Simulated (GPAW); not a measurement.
Records of electronic-structure calculations.

CsI (honeycomb monolayer): one start, several treatments of the self-energy. The cell holds 2 atoms: 1 Cs and 1 I. Its edges and angles: a = 6.186 Å, b = 6.186 Å, c = 11.400 Å, α = 90.0°, β = 90.0°, γ = 120.0°. Vacuum lies along c. The calculation used DFT, LDA, plane waves, PAW (and 3 further levels or steps) in GPAW 26.7.0, with cutoff 450 eV, GPAW PAW setups 1.2.1 data release, 3×3×1 k-mesh, nbands 408 in one of its runs. The one-shot HSE06 is 4.789 eV. The G0W0, extrapolated in the cutoff is 7.163 eV. The one-shot Hartree-Fock is 9.568 eV. The known limits are not at the basis limit; no spin-orbit coupling. It took 4 runs, 7.1 min in all on 4 MPI ranks of Arm Neoverse V1, shared host (the runs of this entry). G0W0, extrapolated in the cutoff: +2.373 eV against one-shot HSE06, at other bands or cutoff, so not like for like. One-shot Hartree-Fock: +4.778 eV against one-shot HSE06. The structure was relaxed with LDA. Limits: no spin-orbit coupling. Bands and cutoff are finite, so the gap is not at the basis limit. The miss can reach some tenths of an eV and take either sign; the mesh is an error of its own. The program warns of a poor linear fit in the extrapolation of some level, so the extrapolated values are rough.

```xyz
2
Lattice="6.1857 0.0000 0.0000 -3.0928 5.3570 0.0000 0.0000 0.0000 11.4000" Properties=species:S:1:pos:R:3
Cs    0.0000    3.5713    5.6866
I     3.0928    1.7857    5.7132
```

[Paths, hosts, dates, memory and timing lines, banners, echoed tables and standing remarks are left out of the program output.]

[Logs are printed without paths, hosts, clocks, repeated set-up lines and the standing remarks that a program may print on its own settings, such as how far it seeks lower states.]

[Runs of the session that timed out or met a known fault of the program may be left out.]

[Hosts, paths, dates, database ids (printed as entryN), source tags and the programs' standing remarks are cut or masked in the printed files.]
